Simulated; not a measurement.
## As (buckled honeycomb monolayer): the gap up the ladder of methods

Aim: the gap of As (buckled honeycomb monolayer) at several levels of theory on one structure, with the time that each takes.

Calculated with an electronic-structure code; density functionals, hybrids and G0W0, plane waves, PAW.

Most raw output is cut from this account.

In doubt: masses and optical values from hybrid runs of this build are listed as unsure (step 7), which bears on the screening that GW takes from such a start.

## (1) Set-up

The cell holds 2 atoms: 2 As. Cell: a = 3.544 Å, b = 3.544 Å, c = 26.000 Å, α = 90.0°, β = 90.0°, γ = 120.0°. Vacuum lies along c.

The structure was relaxed with PBEsol. The runs that relaxed it are not among those shown. The Coulomb interaction is cut off across the vacuum.

The logs state that the PAW files were generated under PBE.

## (2) PBEsol on the 6×6×1 mesh

Levels along a band path and on the mesh show where this functional puts the band edges.

This step: DFT, PBEsol, plane waves, PAW; PAW set soft_1.

Contents of input.yaml:

```yaml
crystal:
  lattice:
    - [3.5443329079, 0.0, 0.0]
    - [-1.7721664539, 3.0694823377, 0.0]
    - [0.0, 0.0, 26.0]
  atoms:
    - { symbol: As, position: [0.3333333333, 0.6666666667, 0.4732851741] }
    - { symbol: As, position: [0.6666666667, 0.3333333333, 0.5267148259] }
  periodic: [true, true, false]
kpoints:
  mp_grid: { grid: [6, 6, 1] }
  band_path:
    path:
      - [0, 0, 0]
      - [0.5, 0, 0]
      - [0.3333333333333, 0.3333333333333, 0]
      - [0, 0, 0]
    npoints: 10
hamiltonian:
  xc: pbesol
  pseudopotentials: { kind: paw, paw: { folder: soft_1 }, xc_functional: pbe }
scf:
  occupations: { method: fermi_dirac, width: 0.02 }
  n_extra_bands: 4
output:
  eigenvalues: true
  forces: true
  stress: true
  write_density: true
  write_potential: true
  elf: true
  volumetric_format: npy
```

Run with:

```console
> dft run input.yaml --threads 4 --pin off --max-ram 17510MiB --backend cpu --events-out ev --progress --plain --runs-dir out
```

The job ended after 2.1 s (4 threads of Arm Neoverse V1, shared host; peak memory 0.49 GiB; 7.2 s of CPU time).

This step gave:

* filled bands: 15
* gap: 1.476 eV
* valence top at: Γ
* conduction bottom at: k = (0.300, 0.000, 0.000)
* least direct gap: 2.082 eV
* cell height: 26.00 Å
* thickness between outer atoms: 1.389 Å
* ionisation potential (top face): 5.284 eV
* electron affinity (top face): 3.808 eV

Over mesh and path the gap is 1.476 eV, from k = Γ to k = (0.300, 0.000, 0.000). The least direct gap found is 2.082 eV, at k = Γ. On the 6×6×1 mesh alone the same run gives 1.480 eV, so that mesh misses an edge of PBEsol: 1.480 − 1.476 = +0.004 eV. The program's warnings for this run: xc potential rough in thin density.

## (3) PBEsol+SOC on the 9×9×1 mesh

This run has two-component orbitals with spin-orbit coupling.

This step: DFT, PBEsol with spin-orbit coupling, plane waves, PAW; PAW set soft_1.

Contents of input.yaml:

```yaml
crystal:
  lattice:
    - [3.5443329079, 0.0, 0.0]
    - [-1.7721664539, 3.0694823377, 0.0]
    - [0.0, 0.0, 26.0]
  atoms:
    - { symbol: As, position: [0.3333333333, 0.6666666667, 0.4732851741] }
    - { symbol: As, position: [0.6666666667, 0.3333333333, 0.5267148259] }
  periodic: [true, true, false]
kpoints:
  mp_grid: { grid: [9, 9, 1] }
  band_path:
    path:
      - [0, 0, 0]
      - [0.5, 0, 0]
      - [0.3333333333333, 0.3333333333333, 0]
      - [0, 0, 0]
    npoints: 10
hamiltonian:
  xc: pbesol
  pseudopotentials: { kind: paw_fr, paw: { folder: soft_1 }, xc_functional: pbe }
scf:
  occupations: { method: fixed }
  n_extra_bands: 8
magnetization:
  noncollinear: true
  spin_orbit: true
output:
  eigenvalues: true
  forces: true
  stress: true
```

Run time: 20 s. Hardware: 4 threads; peak memory 1.1 GiB.

This step gave:

| Item | Value |
| --- | --- |
| filled bands | 30 |
| gap | 1.351 eV |
| valence top at | Γ |
| conduction bottom at | k = (0.300, 0.000, 0.000) |
| least direct gap | 1.949 eV |
| cell height | 26.00 Å |
| thickness between outer atoms | 1.389 Å |
| ionisation potential (top face) | 5.173 eV |
| electron affinity (top face) | 3.822 eV |

Over mesh and path the gap is 1.351 eV, from k = Γ to k = (0.300, 0.000, 0.000). The least direct gap found is 1.949 eV, at k = Γ. On the 9×9×1 mesh alone the same run gives 1.355 eV, so that mesh misses an edge of PBEsol+SOC: 1.355 − 1.351 = +0.004 eV. PBEsol+SOC against PBEsol: 1.351 − 1.476 = −0.125 eV. The runs also differ in mesh (6×6×1 and 9×9×1), so how much of this comes from spin-orbit coupling alone is not known.

## (4) HSE06 on the 6×6×1 mesh

HSE06 mixes in a quarter of exact exchange at short range.

This step: DFT, HSE06, plane waves, PAW; PAW set soft_1.

Contents of input.yaml:

```yaml
crystal:
  lattice:
    - [3.5443329079, 0.0, 0.0]
    - [-1.7721664539, 3.0694823377, 0.0]
    - [0.0, 0.0, 26.0]
  atoms:
    - { symbol: As, position: [0.3333333333, 0.6666666667, 0.4732851741] }
    - { symbol: As, position: [0.6666666667, 0.3333333333, 0.5267148259] }
  periodic: [true, true, false]
kpoints:
  mp_grid: { grid: [6, 6, 1] }
  band_path:
    path:
      - [0.0, 0.0, 0.0]
      - [0.5, 0.0, 0.0]
      - [0.3333333333, 0.3333333333, 0.0]
      - [0.3, 0.0, 0.0]
    npoints: 1
hamiltonian:
  xc: hse06
  pseudopotentials: { kind: paw, paw: { folder: soft_1 } }
scf:
  occupations: { method: fixed }
  n_extra_bands: 4
  convergence: { dr2_threshold: 1.0e-10 }
output:
  eigenvalues: true
```

The job ended after 42 s (4 threads; peak memory 3 GiB; 2.6 min of CPU time).

Numbers from this step:

```yaml
gap: 2.146 eV
valence_top_at: Γ
conduction_bottom_at: k = (0.000, 0.333, 0.000)
least_direct_gap: 2.941 eV
ionisation_potential_top_face: 5.675 eV
electron_affinity_top_face: 3.529 eV
exact_exchange_fraction: 0.25
```

Over mesh and listed points the gap is 2.146 eV, from k = Γ to k = (0.000, 0.333, 0.000). The least direct gap found is 2.941 eV, at k = (0.300, 0.000, 0.000). HSE06 against PBEsol: 2.146 − 1.476 = +0.670 eV. Mesh, set of files and cutoff are the same, but the conduction bottom lies at another k point, so this need not be the shift of one pair of states.

## (5) PBE0 on the 6×6×1 mesh

PBE0 mixes in a quarter of exact exchange at all distances.

This step: DFT, PBE0, plane waves, PAW; PAW set soft_1.

input.yaml, as its differences from that of step 4:

```diff
@@ -19,3 +19,3 @@
 hamiltonian:
-  xc: hse06
+  xc: pbe0
   pseudopotentials: { kind: paw, paw: { folder: soft_1 } }
@@ -24,3 +24,2 @@
   n_extra_bands: 4
-  convergence: { dr2_threshold: 1.0e-10 }
 output:
```

Run time: 41 s. Hardware: 4 threads; peak memory 3 GiB; 2.6 min of CPU time.

This step gave:

```
gap                             : 2.800 eV
valence top at                  : Γ
conduction bottom at            : k = (0.000, 0.333, 0.000)
least direct gap                : 3.587 eV
ionisation potential (top face) : 6.001 eV
electron affinity (top face)    : 3.201 eV
exact-exchange fraction         : 0.25
```

Over mesh and listed points the gap is 2.800 eV, from k = Γ to k = (0.000, 0.333, 0.000). The least direct gap found is 3.587 eV, at k = Γ. PBE0 against HSE06: 2.800 − 2.146 = +0.654 eV, with the same mesh, files and cutoff, and both edges at the same k points.

## (6) G0W0@PBEsol, 6×6×1 mesh, 548 empty bands, screening to 90 eV, PAW set soft_1 files

G0W0 replaces the xc potential by a self-energy built once from the orbitals of the start. Levels are corrected in the window of bands that the input names, at points of the mesh.

This step: G0W0 on PBEsol, plane waves, PAW; PAW set soft_1.

Contents of input.yaml:

```yaml
crystal:
  lattice:
    - [3.5443329079, 0.0, 0.0]
    - [-1.7721664539, 3.0694823377, 0.0]
    - [0.0, 0.0, 26.0]
  atoms:
    - { symbol: As, position: [0.3333333333, 0.6666666667, 0.4732851741] }
    - { symbol: As, position: [0.6666666667, 0.3333333333, 0.5267148259] }
  periodic: [true, true, false]
kpoints:
  mp_grid: { grid: [6, 6, 1] }
hamiltonian:
  xc: pbesol
  pseudopotentials: { kind: paw, paw: { folder: soft_1 }, xc_functional: pbe }
scf:
  occupations: { method: fixed }
  convergence: { dr2_threshold: 1.0e-10 }
gw:
  n_empty_bands: 548
  ecut_chi: 90.0
  qp_bands: [v2, c2]
  qp_kpoints: band_edges
  screening: { model: contour_deformation }
```

Elapsed: 3.6 min, on 4 threads; peak memory 3.1 GiB.

This step gave:

| Quantity | Value |
| --- | --- |
| bands summed | 563 |
| plane waves in the screening matrix | 551 |
| G0W0 gap over the corrected points | 2.397 eV |
| k of the valence top | 0, 0, 0 |
| k of the conduction bottom | 0, 0.3333, 0 |
| starting gap on the mesh | 1.480 eV |
| Z at the valence top | 0.7331 |
| Z at the conduction bottom | 0.7438 |
| least direct G0W0 gap over the corrected points | 3.221 eV |

Over all 7 irreducible mesh points the G0W0 gap is 2.397 eV, from k = Γ to k = (0.000, 0.333, 0.000). The PBEsol gap of this run on the mesh is 1.480 eV. The two states that bound the G0W0 gap lie that far apart at the start, so the correction of the gap is 2.397 − 1.480 = +0.917 eV.

## (7) G0W0@HSE06, 6×6×1 mesh, 254 empty bands, screening to 54 eV, PAW set soft_1 files

This step: G0W0 on HSE06, plane waves, PAW; PAW set soft_1.

input.yaml, the sections that differ from step 6:

```yaml
hamiltonian:
  xc: hse06
  pseudopotentials: { kind: paw, paw: { folder: soft_1 } }
scf:
  occupations: { method: fixed }
gw:
  n_empty_bands: 254
  ecut_chi: 54.0
  qp_bands: [v2, c2]
  qp_kpoints: band_edges
  screening: { model: contour_deformation }
# crystal, kpoints: as in step 6
```

Wall time 3.4 min (4 threads); peak memory 3 GiB; 13 min of CPU time.

This step gave:

* bands summed: 269
* plane waves in the screening matrix: 259
* G0W0 gap over the corrected points: 2.698 eV
* k of the valence top: 0, 0, 0
* k of the conduction bottom: 0, 0.3333, 0
* starting gap on the mesh: 2.146 eV
* Z at the valence top: 0.7727
* Z at the conduction bottom: 0.7819
* least direct G0W0 gap over the corrected points: 3.659 eV

Over all 7 irreducible mesh points the G0W0 gap is 2.698 eV, from k = Γ to k = (0.000, 0.333, 0.000). The HSE06 gap of this run on the mesh is 2.146 eV. The two states that bound the G0W0 gap lie that far apart at the start, so the correction of the gap is 2.698 − 2.146 = +0.552 eV. G0W0@HSE06 against G0W0@PBEsol with 269 bands (a further run, in the table below): 2.698 − 2.247 = +0.451 eV, with the same mesh, files and cutoffs, and both edges at the same k points.

## (8) Gap and time by level

Each gap is the least one over the points named; times are wall times on shared hosts, not benchmarks. A G0W0 time includes the run's own self-consistent start. Runs with listed points see these and the mesh alone, so an edge that moves elsewhere is missed. Rows marked * are further runs, not shown as steps, whose inputs differ from the G0W0 step on the same start in the columns given; solver thresholds can differ too.

| level | mesh | files, cutoff | bands summed, screening | points | gap (eV) | valence top | conduction bottom | least direct gap (eV) | time |
| --- | --- | --- | --- | --- | --- | --- | --- | --- | --- |
| PBEsol | 6×6×1 | soft_1 PAW, 420 eV | - | mesh and path | 1.476 | Γ | (0.300, 0.000, 0.000) | 2.082 | 2.1 s |
| PBEsol+SOC | 9×9×1 | soft_1 PAW, 420 eV | - | mesh and path | 1.351 | Γ | (0.300, 0.000, 0.000) | 1.949 | 20 s |
| HSE06 | 6×6×1 | soft_1 PAW, 420 eV | - | mesh and listed points | 2.146 | Γ | (0.000, 0.333, 0.000) | 2.941 | 42 s |
| PBE0 | 6×6×1 | soft_1 PAW, 420 eV | - | mesh and listed points | 2.800 | Γ | (0.000, 0.333, 0.000) | 3.587 | 41 s |
| G0W0@PBEsol* | 6×6×1 | soft_1 PAW, 420 eV | 105, 27 eV | all 7 irreducible mesh points | 2.088 | Γ | (0.000, 0.333, 0.000) | 3.014 | 13 s |
| G0W0@PBEsol* | 6×6×1 | soft_1 PAW, 420 eV | 269, 54 eV | all 7 irreducible mesh points | 2.247 | Γ | (0.000, 0.333, 0.000) | 3.127 | 45 s |
| G0W0@PBEsol | 6×6×1 | soft_1 PAW, 420 eV | 563, 90 eV | all 7 irreducible mesh points | 2.397 | Γ | (0.000, 0.333, 0.000) | 3.221 | 3.6 min |
| G0W0@PBEsol* | 6×6×1 | soft_1 PAW, 420 eV | 1022, 135 eV | all 7 irreducible mesh points | 2.451 | Γ | (0.000, 0.333, 0.000) | 3.227 | 17 min |
| G0W0@PBEsol* | 9×9×1 | soft_1 PAW, 420 eV | 269, 54 eV | 10 of 12 irreducible mesh points | 2.329 | Γ | (0.000, 0.333, 0.000) | 3.204 | 2.3 min |
| G0W0@PBEsol* | 3×3×1 | soft_1 PAW, 420 eV | 269, 54 eV | all 3 irreducible mesh points | 1.848 | Γ | (0.000, 0.333, 0.000) | 2.739 | 10 s |
| G0W0@HSE06 | 6×6×1 | soft_1 PAW, 420 eV | 269, 54 eV | all 7 irreducible mesh points | 2.698 | Γ | (0.000, 0.333, 0.000) | 3.659 | 3.4 min |

## (9) Outcome

- PBEsol, over mesh and path: 1.476 eV
- PBEsol+SOC, over mesh and path: 1.351 eV
- HSE06, over mesh and listed points: 2.146 eV
- PBE0, over mesh and listed points: 2.800 eV
- G0W0@PBEsol (563 bands, 6×6×1), over all 7 irreducible mesh points: 2.397 eV
- G0W0@HSE06, over all 7 irreducible mesh points: 2.698 eV
- known limits: finite bands, screening cutoff and k mesh; no spin-orbit coupling in G0W0; screening cutoff under 40 eV in some runs; crude mesh

**Reading.** The rows run from 1.351 eV (PBEsol+SOC) to 2.800 eV (PBE0). They differ in mesh, bands and screening cutoff of G0W0 and the points over which the gap was sought as well as in level, so only pairs that share these are like for like. PBE0 against HSE06: 2.800 − 2.146 = +0.654 eV, with the same mesh, files and cutoff, and both edges at the same k points. G0W0@HSE06 against G0W0@PBEsol with 269 bands: 2.698 − 2.247 = +0.451 eV, with the same mesh, files and cutoffs, and both edges at the same k points. G0W0@PBEsol (563 bands, 6×6×1) moves the gap of its own start on the mesh by 2.397 − 1.480 = +0.917 eV, between the same two levels. Over mesh and path, PBEsol puts the conduction bottom at k = (0.300, 0.000, 0.000), where no G0W0 correction was computed. The G0W0 gap over the whole zone is therefore not known from this run; at its settings it can only be equal to or under the 2.397 eV found, and no correction is carried over from another point. For the start itself the gap is 1.476 eV over mesh and path and 1.480 eV on the mesh of the G0W0 run. G0W0@HSE06 moves the gap of its own start on the mesh by 2.698 − 2.146 = +0.552 eV, between the same two levels. Both edges that HSE06 shows over mesh and listed points lie at k points where levels were corrected. Levels at other points were not corrected, so a lower G0W0 gap elsewhere in the zone is not ruled out. What spin-orbit coupling does to the G0W0 levels was not computed, so no sum with the G0W0 gap is formed. For G0W0@PBEsol: from 105 bands and 27 eV to 1022 bands and 135 eV the gap moves by 2.451 − 2.088 = +0.363 eV (rung by rung 2.088, 2.247, 2.397, 2.451 eV); bands and screening cutoff rise together, so their parts are not told apart. A line in one over the bands through the two highest rungs gives 2.451 + (2.451 − 2.397) × 563 / (1022 − 563) = 2.517 eV, and through the pair below 2.397 + (2.397 − 2.247) × 269 / (563 − 269) = 2.534 eV. The two agree within 0.03 eV and the same two states bound the gap in each rung, so 2.517 eV is taken as an estimate of the limit on this mesh. The other G0W0 rows are shown at one basis each (269 bands), so their distance from the limit is not known here. With the 9×9×1 mesh in place of the 6×6×1 mesh and all else as in the G0W0@PBEsol row with 269 bands, the gap differs by 2.329 − 2.247 = +0.082 eV, and that of the start by 1.484 − 1.480 = +0.004 eV. With the 3×3×1 mesh in place of the 6×6×1 mesh and all else as in the G0W0@PBEsol row with 269 bands, the gap differs by 1.848 − 2.247 = −0.399 eV, and that of the start by 1.434 − 1.480 = −0.046 eV. The G0W0 runs are scalar-relativistic. G0W0 is shown with one set of atomic data (soft_1 PAW), so the error from the files is not known here. A screening cutoff under 40 eV is crude: G0W0@PBEsol with 105 bands at 27 eV. The 3×3×1 mesh is crude for this cell: the images of its supercell lie only 11 Å apart.

[Paths, hosts, dates, memory and timing lines, banners, echoed tables and standing remarks are left out of the program output.]

[Logs are printed without paths, hosts, clocks, repeated set-up lines and the standing remarks that a program may print on its own settings, such as how far it seeks lower states.]

[Runs of the session that timed out or met a known fault of the program may be left out.]

[Cells called generated may have been cut or substituted from an entry of the Crystallography Open Database or the Materials Project.]

[Hosts, paths, dates, database ids (printed as entryN), source tags and the programs' standing remarks are cut or masked in the printed files.]
